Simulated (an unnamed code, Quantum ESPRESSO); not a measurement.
# Charging 1T-TiS2, 1 layer, part 2 of 5

Wanted: the capacitance of 1T-TiS2, 1 layer by the effective screening medium.

Quantum ESPRESSO 7.5; plane-wave DFT, LDA, GBRV ultrasoft pseudopotentials; geometry by the unnamed code with PAW datasets.

So far: Starting point; Geometry from the unnamed code.

### 3. Self-consistent run: charge -0.0302 e

ESM with bc3 puts vacuum below and a metal electrode at the cell's upper end, z = c/2, which holds the counter charge and sets the zero of potential. tot_charge counts missing electrons, so a negative value adds electrons. The energies and forces that the log prints for charged cells are not used here.

Level of this step: plane-wave DFT, LDA, GBRV ultrasoft pseudopotentials (Quantum ESPRESSO 7.5).

Input file q0.in:

```
&control
  prefix = 'q0'
  outdir = './out'
  pseudo_dir = './pseudo'
  calculation = 'scf'
  tprnfor = .true.
/
&system
  ibrav = 0
  nat = 3
  ntyp = 2
  ecutwfc = 40
  ecutrho = 200
  occupations = 'smearing'
  smearing = 'fd'
  degauss = 0.004
  assume_isolated = 'esm'
  esm_bc = 'bc3'
  tot_charge = -0.0302
/
&electrons
  conv_thr = 1e-08
  mixing_beta = 0.4
  electron_maxstep = 120
  mixing_mode = 'local-TF'
/
ATOMIC_SPECIES
  S   32.0600  s_lda_v1.4.uspp.F.UPF
  Ti  47.8670  ti_lda_v1.4.uspp.F.UPF
CELL_PARAMETERS angstrom
  3.41636551990924 0.00000000000000 -0.00000000000000
  -1.70818275995462 2.95865932885463 0.00000000000000
  -0.00000000000000 0.00000000000000 19.11388289230000
ATOMIC_POSITIONS crystal
  S   0.666666666667 0.333333333333 -0.021948400391
  Ti  -0.000000000000 -0.000000000000 0.052317958030
  S   0.333333333333 0.666666666667 0.126584387295
K_POINTS automatic
  30 30 1 0 0 0
```

Command:

```bash
$ OMP_NUM_THREADS=1 mpirun -n 4 pw.x -nk 4 -in q0.in > q0.out
```

The log of the run:

```text
Program PWSCF v.7.5 starts
[citation notice left out]

     Parallel version (MPI & OpenMP), running on       4 processor cores
     Number of MPI processes:                 4
     Threads/MPI process:                     1

     MPI processes distributed on     1 nodes
[...]
Current dimensions of program PWSCF are:
     Max number of different atomic species (ntypx) = 10
     Max number of k-points (npk) =  40000
     Max angular momentum in pseudopotentials (lmaxx) =  4
     Message from routine setup:
     using ibrav=0 with symmetry is DISCOURAGED, use correct ibrav instead

     K-points division:     npool     =       4
     Subspace diagonalization in iterative solution of the eigenvalue problem:
     a serial algorithm will be used

     G-vector sticks info
     --------------------
     sticks:   dense  smooth     PW     G-vecs:    dense   smooth      PW
     Sum         583     451    139                62413    44419    7419

     Using Slab Decomposition

     bravais-lattice index     =            0
     lattice parameter (alat)  =       6.4560  a.u.
     unit-cell volume          =    1303.7815 (a.u.)^3
     number of atoms/cell      =            3
     number of atomic types    =            2
     number of electrons       =        24.03
     number of Kohn-Sham states=           16
     kinetic-energy cutoff     =      40.0000  Ry
     charge density cutoff     =     200.0000  Ry
     scf convergence threshold =      1.0E-08
     mixing beta               =       0.4000
     number of iterations used =            8  local-TF  mixing
     Exchange-correlation=  SLA  PZ   NOGX NOGC
                           (   1   1   0   0   0   0   0)

     Effective Screening Medium Method
     =================================
     Boundary Conditions: Vacuum-Slab-Metal
     total charge in unit cell        =  -0.0302
     grid points for fit at edges     =        4

     celldm(1)=   6.455995  celldm(2)=   0.000000  celldm(3)=   0.000000
     celldm(4)=   0.000000  celldm(5)=   0.000000  celldm(6)=   0.000000

     crystal axes: (cart. coord. in units of alat)
               a(1) = (   1.000000   0.000000  -0.000000 )
               a(2) = (  -0.500000   0.866025   0.000000 )
               a(3) = (  -0.000000   0.000000   5.594800 )

     reciprocal axes: (cart. coord. in units 2 pi/alat)
               b(1) = (  1.000000  0.577350  0.000000 )
               b(2) = ( -0.000000  1.154701 -0.000000 )
               b(3) = (  0.000000  0.000000  0.178737 )

     PseudoPot. # 1 for S  read from file:
     ./pseudo/s_lda_v1.4.uspp.F.UPF
     Pseudo is Ultrasoft + core correction, Zval =  6.0
     Generated by new atomic code, or converted to UPF format
     Using radial grid of  907 points,  6 beta functions with:
                l(1) =   0
                l(2) =   0
                l(3) =   1
                l(4) =   1
                l(5) =   2
                l(6) =   2
     Q(r) pseudized with  8 coefficients,  rinner =    1.300   1.300   1.300
                                                       1.300   1.300

     PseudoPot. # 2 for Ti read from file:
     ./pseudo/ti_lda_v1.4.uspp.F.UPF
     Pseudo is Ultrasoft + core correction, Zval = 12.0
     Generated by new atomic code, or converted to UPF format
     Using radial grid of  851 points,  6 beta functions with:
                l(1) =   0
                l(2) =   0
                l(3) =   1
                l(4) =   1
                l(5) =   2
                l(6) =   2
     Q(r) pseudized with  6 coefficients,  rinner =    1.000   1.000   1.000
                                                       1.000   1.000

     atomic species   valence    mass     pseudopotential
     S                 6.00    32.06000     S ( 1.00)
     Ti               12.00    47.86700     Ti( 1.00)

      6 Sym. Ops. (no inversion) found

   Cartesian axes

     site n.     atom                  positions (alat units)
         1        S      tau(   1) = (   0.5000000   0.2886751  -0.1227969  )
         2        Ti     tau(   2) = (   0.0000000   0.0000000   0.2927085  )
         3        S      tau(   3) = (  -0.0000000   0.5773503   0.7082144  )

     number of k points=    91  Fermi-Dirac smearing, width (Ry)=  0.0040
                       cart. coord. in units 2pi/alat
        k(    1) = (   0.0000000   0.0000000   0.0000000), wk =   0.0022222
        k(    2) = (   0.0000000   0.0384900   0.0000000), wk =   0.0133333
        k(    3) = (   0.0000000   0.0769800   0.0000000), wk =   0.0133333
        k(    4) = (   0.0000000   0.1154701   0.0000000), wk =   0.0133333
        k(    5) = (   0.0000000   0.1539601   0.0000000), wk =   0.0133333
        k(    6) = (   0.0000000   0.1924501   0.0000000), wk =   0.0133333
        k(    7) = (   0.0000000   0.2309401   0.0000000), wk =   0.0133333
        k(    8) = (   0.0000000   0.2694301   0.0000000), wk =   0.0133333
        k(    9) = (   0.0000000   0.3079201   0.0000000), wk =   0.0133333
        k(   10) = (   0.0000000   0.3464102   0.0000000), wk =   0.0133333
[...]
k(   91) = (   0.3333333   0.5773503   0.0000000), wk =   0.0044444

     Dense  grid:    62413 G-vectors     FFT dimensions: (  30,  30, 180)

     Smooth grid:    44419 G-vectors     FFT dimensions: (  25,  25, 150)

     Check: negative core charge=   -0.000001

     Initial potential from superposition of free atoms

     starting charge      22.9999, renormalised to      24.0302

     negative rho (up, down):  3.834E-03 0.000E+00
     Starting wfcs are   18 randomized atomic wfcs

     Self-consistent Calculation

     iteration #  1     ecut=    40.00 Ry     beta= 0.40
     Davidson diagonalization with overlap
     ethr =  1.00E-02,  avg # of iterations =  2.0

     Threshold (ethr) on eigenvalues was too large:
     Diagonalizing with lowered threshold

     Davidson diagonalization with overlap
     ethr =  6.98E-04,  avg # of iterations =  8.6

     negative rho (up, down):  3.056E-03 0.000E+00

     total energy              =    -167.71252698 Ry
     estimated scf accuracy    <       0.15912091 Ry

     iteration #  2     ecut=    40.00 Ry     beta= 0.40
[...]
negative rho (up, down):  2.086E-03 0.000E+00

[...]
total energy              =    -167.70047398 Ry
     estimated scf accuracy    <       0.08327197 Ry

     iteration #  3     ecut=    40.00 Ry     beta= 0.40
[...]
negative rho (up, down):  1.126E-03 0.000E+00

[...]
total energy              =    -167.69152676 Ry
     estimated scf accuracy    <       0.04540917 Ry

     iteration #  4     ecut=    40.00 Ry     beta= 0.40
[...]
negative rho (up, down):  9.440E-04 0.000E+00

[...]
total energy              =    -167.69515194 Ry
     estimated scf accuracy    <       0.01595976 Ry

     iteration #  5     ecut=    40.00 Ry     beta= 0.40
[...]
negative rho (up, down):  1.038E-03 0.000E+00

[...]
total energy              =    -167.71111906 Ry
     estimated scf accuracy    <       0.00851965 Ry

     iteration #  6     ecut=    40.00 Ry     beta= 0.40
[...]
negative rho (up, down):  9.382E-04 0.000E+00

[...]
total energy              =    -167.71174639 Ry
     estimated scf accuracy    <       0.00363127 Ry

     iteration #  7     ecut=    40.00 Ry     beta= 0.40
[...]
negative rho (up, down):  9.462E-04 0.000E+00

[...]
total energy              =    -167.71362442 Ry
     estimated scf accuracy    <       0.00274838 Ry

     iteration #  8     ecut=    40.00 Ry     beta= 0.40
[...]
negative rho (up, down):  9.536E-04 0.000E+00

[...]
total energy              =    -167.71477412 Ry
     estimated scf accuracy    <       0.00347451 Ry

     iteration #  9     ecut=    40.00 Ry     beta= 0.40
[...]
negative rho (up, down):  1.318E-03 0.000E+00

[...]
total energy              =    -167.71443205 Ry
     estimated scf accuracy    <       0.00258356 Ry

     iteration # 10     ecut=    40.00 Ry     beta= 0.40
[...]
negative rho (up, down):  3.258E-03 0.000E+00

[...]
total energy              =    -167.71385095 Ry
     estimated scf accuracy    <       0.00115381 Ry

     iteration # 11     ecut=    40.00 Ry     beta= 0.40
[...]
negative rho (up, down):  3.796E-03 0.000E+00

[...]
total energy              =    -167.71433076 Ry
     estimated scf accuracy    <       0.00070975 Ry

     iteration # 12     ecut=    40.00 Ry     beta= 0.40
[...]
negative rho (up, down):  3.523E-03 0.000E+00

[...]
total energy              =    -167.71407132 Ry
     estimated scf accuracy    <       0.00147614 Ry

     iteration # 13     ecut=    40.00 Ry     beta= 0.40
[...]
negative rho (up, down):  3.679E-03 0.000E+00

[...]
total energy              =    -167.71421288 Ry
     estimated scf accuracy    <       0.00010691 Ry

     iteration # 14     ecut=    40.00 Ry     beta= 0.40
[...]
c_bands:  1 eigenvalues not converged
[...]
negative rho (up, down):  3.672E-03 0.000E+00

[...]
total energy              =    -167.71436891 Ry
     estimated scf accuracy    <       0.00002008 Ry

[...]
iteration # 18     ecut=    40.00 Ry     beta= 0.40
[...]
negative rho (up, down):  3.482E-03 0.000E+00

[...]
total energy              =    -167.71429525 Ry
     estimated scf accuracy    <       0.00000678 Ry

     iteration # 19     ecut=    40.00 Ry     beta= 0.40
[...]
negative rho (up, down):  3.558E-03 0.000E+00

[...]
total energy              =    -167.71424686 Ry
     estimated scf accuracy    <       0.00000157 Ry

     iteration # 20     ecut=    40.00 Ry     beta= 0.40
[...]
negative rho (up, down):  3.495E-03 0.000E+00

[...]
total energy              =    -167.71424674 Ry
     estimated scf accuracy    <       0.00000063 Ry

     iteration # 21     ecut=    40.00 Ry     beta= 0.40
[...]
negative rho (up, down):  3.492E-03 0.000E+00

[...]
total energy              =    -167.71425429 Ry
     estimated scf accuracy    <       0.00000035 Ry

     iteration # 22     ecut=    40.00 Ry     beta= 0.40
[...]
negative rho (up, down):  3.501E-03 0.000E+00

[...]
total energy              =    -167.71424846 Ry
     estimated scf accuracy    <       0.00000082 Ry

     iteration # 23     ecut=    40.00 Ry     beta= 0.40
[...]
negative rho (up, down):  3.500E-03 0.000E+00

[...]
total energy              =    -167.71424729 Ry
     estimated scf accuracy    <       0.00000004 Ry

     iteration # 24     ecut=    40.00 Ry     beta= 0.40
[...]
negative rho (up, down):  3.503E-03 0.000E+00

[...]
total energy              =    -167.71424649 Ry
     estimated scf accuracy    <       0.00000002 Ry

     iteration # 25     ecut=    40.00 Ry     beta= 0.40
[...]
negative rho (up, down):  3.504E-03 0.000E+00

[...]
End of self-consistent calculation

          k = 0.0000 0.0000 0.0000 (  5617 PWs)   bands (ev):

   -59.7643 -36.3079 -36.2588 -36.2588 -16.1649 -14.9358  -7.3002  -5.4457
    -5.4457  -4.1450  -2.6617  -2.6617  -2.3023  -2.3022  -1.6856   0.9303

          k = 0.0000 0.0385 0.0000 (  5621 PWs)   bands (ev):

   -59.7642 -36.3076 -36.2603 -36.2591 -16.1519 -14.9316  -7.2852  -5.4955
    -5.4407  -4.1016  -2.8374  -2.7747  -2.2200  -2.1918  -1.6558   0.8709

          k = 0.0000 0.0770 0.0000 (  5617 PWs)   bands (ev):

   -59.7638 -36.3068 -36.2646 -36.2601 -16.1130 -14.9191  -7.2404  -5.6245
    -5.4261  -3.9934  -3.1812  -2.9743  -2.1425  -2.0005  -1.5723   0.7136

          k = 0.0000 0.1155 0.0000 (  5605 PWs)   bands (ev):

   -59.7631 -36.3054 -36.2715 -36.2617 -16.0491 -14.8988  -7.1668  -5.7966
    -5.4034  -3.8623  -3.5918  -3.1820  -2.1254  -1.8081  -1.4606   0.5124

          k = 0.0000 0.1540 0.0000 (  5605 PWs)   bands (ev):

   -59.7623 -36.3036 -36.2808 -36.2638 -15.9618 -14.8713  -7.0666  -5.9843
    -5.3752  -4.0397  -3.7430  -3.3805  -2.1485  -1.6341  -1.3467   0.3176

          k = 0.0000 0.1925 0.0000 (  5603 PWs)   bands (ev):

   -59.7612 -36.3015 -36.2920 -36.2664 -15.8531 -14.8378  -6.9432  -6.1713
    -5.3450  -4.5023  -3.6641  -3.5619  -2.1975  -1.4881  -1.2425   0.1706

[...]
the Fermi energy is    -2.6980 ev

!    total energy              =    -167.71424325 Ry
     estimated scf accuracy    <          2.6E-09 Ry
     smearing contrib. (-TS)   =      -0.00045178 Ry
     internal energy E=F+TS    =    -167.71379146 Ry

     The total energy is F=E-TS. E is the sum of the following terms:
     one-electron contribution =   -6051.71019569 Ry
     hartree contribution      =    3024.69895002 Ry
     xc contribution           =     -34.61305927 Ry
     ewald contribution        =    2893.91051349 Ry

     convergence has been achieved in  25 iterations

     negative rho (up, down):  3.504E-03 0.000E+00

     Forces acting on atoms (cartesian axes, Ry/au):

     atom    1 type  1   force =    -0.00000000   -0.00000000    0.02223458
     atom    2 type  2   force =    -0.00000000   -0.00000000   -0.00306778
     atom    3 type  1   force =     0.00000000    0.00000000   -0.01882568

     Total force =     0.029295     Total SCF correction =     0.000095

[...]
=------------------------------------------------------------------------------=
   JOB DONE.
=------------------------------------------------------------------------------=
[...]
```

This step gave:

| Property | Result |
| --- | --- |
| Fermi energy | -2.698 eV |
| vacuum line at the lower end of the cell, over the Fermi level | 6.002 eV |
| slope of the potential above | -0.5425 eV/Å |
| vacuum line at the upper end of the cell, over the Fermi level | 2.697 eV |

Electrostatic potential energy of an electron; zero at the Fermi level. Potential energy, planar mean against z:

```tsv
z (Å)	potential energy, planar mean (eV)
-9.5	6.00
-9.0	6.00
-8.5	6.00
-8.0	6.00
-7.5	6.00
-7.0	6.00
-6.5	6.00
-6.0	6.00
-5.5	6.00
-5.0	6.00
-4.5	6.00
-4.0	6.00
-3.5	6.00
-3.0	5.99
-2.5	5.94
-2.0	5.70
-1.5	4.51
-1.0	-1.07
-0.5	-10.6
0.0	-7.54
0.5	-7.81
1.0	-13.9
1.5	-7.81
2.0	-7.55
2.5	-10.7
3.0	-1.05
3.5	4.37
4.0	5.35
4.5	5.35
5.0	5.14
5.5	4.89
6.0	4.62
6.5	4.35
7.0	4.08
7.5	3.81
8.0	3.54
8.5	3.27
9.0	3.00
```

The run needed 25 iterations to bring the estimated error under 1e-08 Ry.

Inside the slab this potential holds the local part of the pseudopotentials, which can be repulsive at the nuclei; only its value in the vacuum has a meaning of its own.

Gauss's law asks for a slope of 180.95 q/A = -0.541 eV/Å in the gap; the run gives -0.543.

(Part 2 of 5 ends here.)

[Logs are printed without paths, hosts, clocks, repeated set-up lines and the standing remarks that a program may print on its own settings, such as how far it seeks lower states.]

[Hosts, paths, dates, database ids (printed as entryN), source tags and the programs' standing remarks are cut or masked in the printed files.]

[Maps of the electrostatic potential energy from the unnamed code leave out the sawtooth potential of an applied field or a dipole correction, so their vacuum need not be flat; planar profiles and work functions include it.]
